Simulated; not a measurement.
# Offsets and T(E) for GaN/AlN

Is the second crystal in GaN/AlN a barrier for electrons, for holes, or both? The lead is GaN wurtzite(0001) and the layer set into it AlN wurtzite(0001), on a common net of side 3.22 Å (+0.0 % and +2.9 % against typed lattice constants near PBE's). Layer spacings come from each crystal relaxed along the normal on that net, and the joins take bond lengths estimated from both crystals. The first steps treat the bulk crystals alone. PBEsol has lattice constants of its own, so the true strain differs.

Calculated with an electronic-structure code; PBEsol DFT, plane waves, PAW files, in the first sound run; inputs show where later runs differ.

This is a report of a sequence of runs, with most program output left out.

### Step 1. The structure

Symmetry: P6_3mc, No. 186, hexagonal system. The conventional cell has a = 3.220 Å, b = 3.220 Å, c = 5.240 Å, α = 90.00°, β = 90.00°, γ = 120.00°. Nearest to Ga lie 4 N at 1.97 to 1.98 Å. N has 4 Ga at 1.97 to 1.98 Å nearest. Farther neighbours and most contacts between anions are not listed.

### Step 2. Relaxing along the normal, strain 0, crystal GaN wurtzite(0001)

The crystal is held to the common net and relaxed along the normal.

The input, input.yaml:

```yaml
crystal:
  lattice:
    - [3.22, 0.0, 0.0]
    - [-1.61, 2.7886018002, 0.0]
    - [0.0, 0.0, 5.24]
  atoms:
    - { symbol: Ga, position: [0.3333333333, 0.6666666667, 0.0] }
    - { symbol: "N", position: [0.3333333333, 0.6666666667, 0.377] }
    - { symbol: Ga, position: [0.6666666667, 0.3333333333, 0.5] }
    - { symbol: "N", position: [0.6666666667, 0.3333333333, 0.877] }
kpoints:
  mp_grid: { grid: [8, 8, 4] }
scf:
  occupations: { method: fixed }
  max_iter: 120
hamiltonian:
  xc: pbesol
output: {}
relax:
  f_tol: 0.01
  max_steps: 40
  cell: { fix: [a, b, angles] }
```

Command:

```bash
> dft run input.yaml --threads 8 --pin off --max-ram 16384MiB --backend cpu --events-out ev --progress --plain --runs-dir out
```

Run time: 5.6 s. Hardware: 8 threads of Intel Xeon at 2.70GHz, shared host; peak memory 0.46 GiB.

Relaxation path:

```csv
step,energy less that of the first step (eV),largest force component (eV/Å),pressure (GPa),volume (Å³)
1,0.0000,0.0056,-5.93,47.05
2,-0.0147,0.0245,-3.76,46.46
3,-0.0157,0.0144,-3.18,46.31
4,-0.0158,0.0082,-3.18,46.31
5*,-0.0135,0.0087,-3.25,46.31
6,-0.0136,0.0001,-3.20,46.29
7*,-0.0135,0.0000,-3.20,46.29
```

Relaxation steps marked * repeat the geometry before them on a plane-wave basis chosen anew for their cell, so energy and pressure can jump there.

The run keeps the 12 symmetry operations that it works with, so distortions that break them were not tested.

```
conventional cell, symmetrised  before  after  change
                         a (Å)   3.220  3.220  +0.0 %
                         b (Å)   3.220  3.220  +0.0 %
                         c (Å)   5.240  5.156  -1.6 %
              volume (Å³/atom)   11.76  11.57  -1.6 %
```

Final coordinates:

```xyz
4
Lattice="3.2200 0.0000 0.0000 -1.6100 2.7886 0.0000 0.0000 0.0000 5.1557" Properties=species:S:1:pos:R:3 pbc="T T T"
Ga    0.0000    1.8591   -0.0064
N     0.0000    1.8591    1.9502
Ga    1.6100    0.9295    2.5714
N     1.6100    0.9295    4.5280
```

This step gave:

* free energy: -8245.6771 eV
* Fermi energy: 9.382 eV
* pressure: -3.202 GPa

The relaxation ends with a largest force component of 4.6e-5 eV/Å.

### Step 3. The bulk crystal and its band edges, strain 0, crystal GaN wurtzite(0001)

The band edges of this cell are searched, off the mesh as well.

The input, input.yaml:

```yaml
crystal:
  lattice:
    - [3.22, 0.0, 0.0]
    - [-1.61, 2.7886018002, 0.0]
    - [0.0, 0.0, 5.1557198826]
  atoms:
    - { symbol: Ga, position: [0.3333333333, 0.6666666667, -0.0012502698] }
    - { symbol: "N", position: [0.3333333333, 0.6666666667, 0.3782502698] }
    - { symbol: Ga, position: [0.6666666667, 0.3333333333, 0.4987497302] }
    - { symbol: "N", position: [0.6666666667, 0.3333333333, 0.8782502698] }
kpoints:
  mp_grid: { grid: [12, 12, 6] }
  band_path: { path: [VBM, CBM], npoints: 24 }
scf:
  occupations: { method: fixed }
  max_iter: 120
hamiltonian:
  xc: pbesol
output:
  eigenvalues: true
checkpoint:
  write: GaN.run
  compress: false
  write_wavefunctions: false
```

Elapsed: 3 s, on 8 threads; peak memory 0.49 GiB.

This step gave:

```
free energy         : -8245.6779 eV
gap on the k-mesh   : 1.756 eV
gap on path         : 1.756 eV, by band count; negative where bands overlap
edge places on path : 0, 0 1/A along the path
```

Levels at VBM (eV): -6.99, -1.13, -1.13, -0.06, -0.06, 0.00, 1.76, 3.88.

The searched edges give 1.76 eV, as on the mesh.

### Step 4. Relaxing along the normal, strain 0.0288, crystal AlN wurtzite(0001)

System of this step: AlN. It takes space group P6_3mc (No. 186, hexagonal). The conventional cell has a = 3.220 Å, b = 3.220 Å, c = 4.919 Å, α = 90.00°, β = 90.00°, γ = 120.00°. Nearest to Al lie 4 N at 1.88 to 1.95 Å. Nearest to N lie 4 Al at 1.88 to 1.95 Å. Farther neighbours and most contacts between anions are not listed.

The input, input.yaml:

```yaml
crystal:
  lattice:
    - [3.22, 0.0, 0.0]
    - [-1.61, 2.7886018002, 0.0]
    - [0.0, 0.0, 4.9189584665]
  atoms:
    - { symbol: Al, position: [0.3333333333, 0.6666666667, 0.0] }
    - { symbol: "N", position: [0.3333333333, 0.6666666667, 0.382] }
    - { symbol: Al, position: [0.6666666667, 0.3333333333, 0.5] }
    - { symbol: "N", position: [0.6666666667, 0.3333333333, 0.882] }
kpoints:
  mp_grid: { grid: [8, 8, 6] }
scf:
  occupations: { method: fixed }
  max_iter: 120
hamiltonian:
  xc: pbesol
output: {}
relax:
  f_tol: 0.01
  max_steps: 40
  cell: { fix: [a, b, angles] }
```

Elapsed: 5.2 s, on 8 threads; peak memory 0.4 GiB.

Step by step:

| step | energy less that of the first step (eV) | largest force component (eV/Å) | pressure (GPa) | volume (Å³) |
| --- | --- | --- | --- | --- |
| 1 | 0.0000 | 0.4832 | -9.64 | 44.17 |
| 2 | -0.0117 | 0.3551 | -9.09 | 43.95 |
| 3 | -0.0161 | 0.1287 | -10.63 | 44.21 |
| 4 | -0.0237 | 0.0016 | -8.94 | 43.76 |
| 5 | -0.0238 | 0.0004 | -8.83 | 43.73 |
| 6* | -0.0224 | 0.0005 | -8.88 | 43.73 |
| 7 | -0.0224 | 0.0000 | -8.82 | 43.71 |
| 8* | -0.0224 | 0.0000 | -8.82 | 43.71 |

Relaxation steps marked * repeat the geometry before them on a plane-wave basis chosen anew for their cell, so energy and pressure can jump there.

Forces are held to the 12 operations that the run works with; a distortion that breaks them can't arise in this run.

```csv
"conventional cell, symmetrised",before,after,change
a (Å),3.220,3.220,+0.0 %
b (Å),3.220,3.220,+0.0 %
c (Å),4.919,4.868,-1.0 %
volume (Å³/atom),11.04,10.93,-1.0 %
```

The atoms that moved most (Å, as changes of fractional coordinates times the final cell):

| atom | dx | dy | dz | length |
| --- | --- | --- | --- | --- |
| N2 | 0.000 | 0.000 | 0.026 | 0.026 |
| Al3 | 0.000 | 0.000 | -0.026 | 0.026 |
| Al1 | 0.000 | 0.000 | -0.026 | 0.026 |
| N4 | 0.000 | 0.000 | 0.026 | 0.026 |

Final coordinates:

```xyz
4
Lattice="3.2200 0.0000 0.0000 -1.6100 2.7886 0.0000 0.0000 0.0000 4.8675" Properties=species:S:1:pos:R:3 pbc="T T T"
Al    0.0000    1.8591   -0.0264
N     0.0000    1.8591    1.8858
Al    1.6100    0.9295    2.4073
N     1.6100    0.9295    4.3196
```

Numbers from this step:

* free energy: -1811.7914 eV
* Fermi energy: 6.907 eV
* pressure: -8.821 GPa

### Step 5. Band edges, strain 0.0288, crystal AlN wurtzite(0001)

The band edges of the next crystal.

The input, input.yaml:

```yaml
crystal:
  lattice:
    - [3.22, 0.0, 0.0]
    - [-1.61, 2.7886018002, 0.0]
    - [0.0, 0.0, 4.8675371479]
  atoms:
    - { symbol: Al, position: [0.3333333333, 0.6666666667, -0.0054280548] }
    - { symbol: "N", position: [0.3333333333, 0.6666666667, 0.3874280548] }
    - { symbol: Al, position: [0.6666666667, 0.3333333333, 0.4945719452] }
    - { symbol: "N", position: [0.6666666667, 0.3333333333, 0.8874280548] }
kpoints:
  mp_grid: { grid: [12, 12, 6] }
  band_path: { path: [VBM, CBM], npoints: 24 }
scf:
  occupations: { method: fixed }
  max_iter: 120
hamiltonian:
  xc: pbesol
output:
  eigenvalues: true
checkpoint:
  write: AlN.run
  compress: false
  write_wavefunctions: false
```

Elapsed: 1.9 s, on 8 threads; peak memory 0.41 GiB.

This step gave:

```yaml
free_energy: -1811.7917 eV
gap_on_the_k_mesh: 3.414 eV
gap_on_path: 3.414 eV, by band count; negative where bands overlap
```

Levels at VBM (eV): -5.96, -1.44, -1.44, -0.62, -0.62, 0.00, 3.41, 5.39.

The searched edges give 3.41 eV, as on the mesh.

### Step 6. Transmission through the layer, stack GaN 16 / AlN 4, barrier thickness 4.88 Å

This step: PBEsol DFT, plane waves, PAW files; ballistic transmission by layer matching, the first crystal as both leads.

System of this step: GaN (16) / AlN (4). The cell holds 20 atoms: 10 N, 8 Ga and 2 Al. Its edges and angles: a = 3.220 Å, b = 3.220 Å, c = 25.490 Å, α = 90.0°, β = 90.0°, γ = 120.0°. Regions: 0: GaN, 16 atoms (8 N and 8 Ga); 1: AlN, 4 atoms (2 N and 2 Al). The structure's axis is c.

The layer is set into the first crystal, whose middle serves as both leads. T(E) is solved over a window about the lead's gap, at the wavevectors (0, 0).

The input, input.yaml:

```yaml
crystal:
  lattice:
    - [3.22, 0.0, 0.0]
    - [-1.61, 2.7886018002, 0.0]
    - [0.0, 0.0, 25.4904166783]
  atoms:
    - { symbol: "N", position: [0.3333333333, 0.6666666667, 0.0] }
    - { symbol: Ga, position: [0.6666666667, 0.3333333333, 0.0243723542] }
    - { symbol: "N", position: [0.6666666667, 0.3333333333, 0.1011305533] }
    - { symbol: Ga, position: [0.3333333333, 0.6666666667, 0.1255029074] }
    - { symbol: "N", position: [0.3333333333, 0.6666666667, 0.2022611065] }
    - { symbol: Ga, position: [0.6666666667, 0.3333333333, 0.2266334607] }
    - { symbol: "N", position: [0.6666666667, 0.3333333333, 0.3033916598] }
    - { symbol: Ga, position: [0.3333333333, 0.6666666667, 0.3277640139] }
    - { symbol: "N", position: [0.3333333333, 0.6666666667, 0.404522213] }
    - { symbol: Ga, position: [0.6666666667, 0.3333333333, 0.4288945672] }
    - { symbol: "N", position: [0.6666666667, 0.3333333333, 0.5056527663] }
    - { symbol: Ga, position: [0.3333333333, 0.6666666667, 0.5300251205] }
    - { symbol: "N", position: [0.3333333333, 0.6666666667, 0.6067833195] }
    - { symbol: Ga, position: [0.6666666667, 0.3333333333, 0.6311556737] }
    - { symbol: "N", position: [0.6666666667, 0.3333333333, 0.7079138728] }
    - { symbol: Ga, position: [0.3333333333, 0.6666666667, 0.732286227] }
    - { symbol: "N", position: [0.3333333333, 0.6666666667, 0.8083705106] }
    - { symbol: Al, position: [0.6666666667, 0.3333333333, 0.8288302337] }
    - { symbol: "N", position: [0.6666666667, 0.3333333333, 0.9038482976] }
    - { symbol: Al, position: [0.3333333333, 0.6666666667, 0.9243080207] }
kpoints:
  mp_grid: { grid: [12, 12, 1] }
scf:
  occupations: { method: fixed }
  max_iter: 120
hamiltonian:
  xc: pbesol
output:
  eigenvalues: true
  transmission:
    leads: [[6, 10]]
    kpoints: [[0.0, 0.0]]
    e_range: [-1.5, 3.8]
    de: 0.07
  write_potential: true
  write_density: true
  volumetric_format: npy
```

It took 10 s on 8 threads; peak memory 1.3 GiB.

The run converged, but its result is set aside: the leads' potential steps by 258 meV from one period to the next, far too much for a lead.

### Step 7. Transmission through the layer, 24 atoms

System of this step: GaN (16) / AlN (8). The cell holds 24 atoms: 12 N, 8 Ga and 4 Al. Cell: a = 3.220 Å, b = 3.220 Å, c = 30.358 Å, α = 90.0°, β = 90.0°, γ = 120.0°. Regions: 0: GaN, 16 atoms (8 N and 8 Ga); 1: AlN, 8 atoms (4 N and 4 Al). The structure's axis is c.

A thicker layer on the same net, with the same lead.

The input, input.yaml:

```yaml
crystal:
  lattice:
    - [3.22, 0.0, 0.0]
    - [-1.61, 2.7886018002, 0.0]
    - [0.0, 0.0, 30.3579538262]
  atoms:
    - { symbol: "N", position: [0.3333333333, 0.6666666667, 0.0] }
    - { symbol: Ga, position: [0.6666666667, 0.3333333333, 0.0204645368] }
    - { symbol: "N", position: [0.6666666667, 0.3333333333, 0.0849154708] }
    - { symbol: Ga, position: [0.3333333333, 0.6666666667, 0.1053800076] }
    - { symbol: "N", position: [0.3333333333, 0.6666666667, 0.1698309416] }
    - { symbol: Ga, position: [0.6666666667, 0.3333333333, 0.1902954784] }
    - { symbol: "N", position: [0.6666666667, 0.3333333333, 0.2547464124] }
    - { symbol: Ga, position: [0.3333333333, 0.6666666667, 0.2752109492] }
    - { symbol: "N", position: [0.3333333333, 0.6666666667, 0.3396618832] }
    - { symbol: Ga, position: [0.6666666667, 0.3333333333, 0.36012642] }
    - { symbol: "N", position: [0.6666666667, 0.3333333333, 0.4245773539] }
    - { symbol: Ga, position: [0.3333333333, 0.6666666667, 0.4450418908] }
    - { symbol: "N", position: [0.3333333333, 0.6666666667, 0.5094928247] }
    - { symbol: Ga, position: [0.6666666667, 0.3333333333, 0.5299573615] }
    - { symbol: "N", position: [0.6666666667, 0.3333333333, 0.5944082955] }
    - { symbol: Ga, position: [0.3333333333, 0.6666666667, 0.6148728323] }
    - { symbol: "N", position: [0.3333333333, 0.6666666667, 0.6787579052] }
    - { symbol: Al, position: [0.6666666667, 0.3333333333, 0.6959371548] }
    - { symbol: "N", position: [0.6666666667, 0.3333333333, 0.7589269636] }
    - { symbol: Al, position: [0.3333333333, 0.6666666667, 0.7761062132] }
    - { symbol: "N", position: [0.3333333333, 0.6666666667, 0.8390960221] }
    - { symbol: Al, position: [0.6666666667, 0.3333333333, 0.8562752717] }
    - { symbol: "N", position: [0.6666666667, 0.3333333333, 0.9192650805] }
    - { symbol: Al, position: [0.3333333333, 0.6666666667, 0.9364443301] }
kpoints:
  mp_grid: { grid: [12, 12, 1] }
scf:
  occupations: { method: fixed }
  max_iter: 120
hamiltonian:
  xc: pbesol
output:
  eigenvalues: true
  transmission:
    leads: [[6, 10]]
    kpoints: [[0.0, 0.0]]
    e_range: [-1.5, 3.8]
    de: 0.07
  write_potential: true
  write_density: true
  volumetric_format: npy
  elf: true
```

Wall time 14 s (8 threads); peak memory 1.6 GiB; 99 s of CPU time.

The run converged, but its result is set aside: the leads' potential steps by 437 meV from one period to the next, far too much for a lead.

### Step 8. Transmission through the layer, 28 atoms

System of this step: GaN (16) / AlN (12). The cell holds 28 atoms: 14 N, 8 Ga and 6 Al. Cell: a = 3.220 Å, b = 3.220 Å, c = 35.225 Å, α = 90.0°, β = 90.0°, γ = 120.0°. Regions: 0: GaN, 16 atoms (8 N and 8 Ga); 1: AlN, 12 atoms (6 N and 6 Al). The structure's axis is c.

The input, input.yaml:

```yaml
crystal:
  lattice:
    - [3.22, 0.0, 0.0]
    - [-1.61, 2.7886018002, 0.0]
    - [0.0, 0.0, 35.2254909741]
  atoms:
    - { symbol: "N", position: [0.3333333333, 0.6666666667, 0.0] }
    - { symbol: Ga, position: [0.6666666667, 0.3333333333, 0.0176367013] }
    - { symbol: "N", position: [0.6666666667, 0.3333333333, 0.0731816611] }
    - { symbol: Ga, position: [0.3333333333, 0.6666666667, 0.0908183624] }
    - { symbol: "N", position: [0.3333333333, 0.6666666667, 0.1463633221] }
    - { symbol: Ga, position: [0.6666666667, 0.3333333333, 0.1640000235] }
    - { symbol: "N", position: [0.6666666667, 0.3333333333, 0.2195449832] }
    - { symbol: Ga, position: [0.3333333333, 0.6666666667, 0.2371816845] }
    - { symbol: "N", position: [0.3333333333, 0.6666666667, 0.2927266443] }
    - { symbol: Ga, position: [0.6666666667, 0.3333333333, 0.3103633456] }
    - { symbol: "N", position: [0.6666666667, 0.3333333333, 0.3659083053] }
    - { symbol: Ga, position: [0.3333333333, 0.6666666667, 0.3835450067] }
    - { symbol: "N", position: [0.3333333333, 0.6666666667, 0.4390899664] }
    - { symbol: Ga, position: [0.6666666667, 0.3333333333, 0.4567266677] }
    - { symbol: "N", position: [0.6666666667, 0.3333333333, 0.5122716275] }
    - { symbol: Ga, position: [0.3333333333, 0.6666666667, 0.5299083288] }
    - { symbol: "N", position: [0.3333333333, 0.6666666667, 0.5849656194] }
    - { symbol: Al, position: [0.6666666667, 0.3333333333, 0.5997710018] }
    - { symbol: "N", position: [0.6666666667, 0.3333333333, 0.654056738] }
    - { symbol: Al, position: [0.3333333333, 0.6666666667, 0.6688621204] }
    - { symbol: "N", position: [0.3333333333, 0.6666666667, 0.7231478565] }
    - { symbol: Al, position: [0.6666666667, 0.3333333333, 0.737953239] }
    - { symbol: "N", position: [0.6666666667, 0.3333333333, 0.7922389751] }
    - { symbol: Al, position: [0.3333333333, 0.6666666667, 0.8070443576] }
    - { symbol: "N", position: [0.3333333333, 0.6666666667, 0.8613300937] }
    - { symbol: Al, position: [0.6666666667, 0.3333333333, 0.8761354762] }
    - { symbol: "N", position: [0.6666666667, 0.3333333333, 0.9304212123] }
    - { symbol: Al, position: [0.3333333333, 0.6666666667, 0.9452265947] }
kpoints:
  mp_grid: { grid: [12, 12, 1] }
scf:
  occupations: { method: fixed }
  max_iter: 120
hamiltonian:
  xc: pbesol
output:
  eigenvalues: true
  dos: { projected: true, e_range: [-5, 7], de: 0.05 }
  transmission:
    leads: [[6, 10]]
    kpoints: [[0.0, 0.0]]
    e_range: [-1.5, 3.8]
    de: 0.07
  write_potential: true
  write_density: true
  volumetric_format: npy
checkpoint:
  write: b12.run
  compress: false
  write_wavefunctions: false
```

Run time: 19 s. Hardware: 8 threads; peak memory 1.9 GiB; 2.3 min of CPU time.

The run converged, but its result is set aside: the leads' potential steps by 668 meV from one period to the next, far too much for a lead.

### Step 9. Band offsets

This step: Band offsets by the line-up of averaged potentials, PBEsol DFT, plane waves, PAW files.

The middles of both crystals in the thickest stack are taken as bulk-like. The averaged potential there ties each bulk run's band edges to one scale.

The input, align.yaml:

```yaml
offset:
  left: { bulk: { run: GaN.run }, window: [5.58, 12.448], period: 5.1557 }
  right: { bulk: { run: AlN.run }, window: [24.262, 29.135], period: 4.8675 }
  interface: { run: b12.run, axis: 3 }
```

Command:

```bash
> dft align-bands align.yaml -- --threads 8 --pin off
```

Elapsed: 4.8 s, on 8 threads.

This step gave:

* valence-band offset: -0.5824 eV
* conduction-band offset: 1.076 eV
* line-up of the mean potentials: -0.09379 eV
* climb of the potential across the left window: -0.7401 eV
* climb of the potential across the right window: 0.7859 eV

The valence offset is -0.58 eV. The program warns that the averaged potential varies by up to 0.79 eV inside a window, over its limit of 0.03 eV, so these middles are not quite bulk-like. The climbs have opposite signs, a built-in field, so the offset depends on where the windows lie. By hand: the valence edge lies +4.226 eV from the mean potential in the first crystal and +3.738 eV in the second, and the means differ by -0.094 eV across the join, so the offset is (+3.738) − (+4.226) + (-0.094) = -0.582 eV.

### Step 10. The alignment as a diagram

This step: Band alignment, PBEsol DFT, plane waves, PAW files.

No new run: the edges on one scale.

The band alignment (eV, zero at the valence edge of the left side):

|  | conduction bottom | valence top |
| --- | --- | --- |
| GaN (PBEsol) | 1.76 | 0.00 |
| AlN (PBEsol) | 2.83 | -0.58 |

(Continued in part 2 of 2.)

[Logs are printed without paths, hosts, clocks, repeated set-up lines and the standing remarks that a program may print on its own settings, such as how far it seeks lower states.]

[Hosts, paths, dates, database ids (printed as entryN), source tags and the programs' standing remarks are cut or masked in the printed files.]
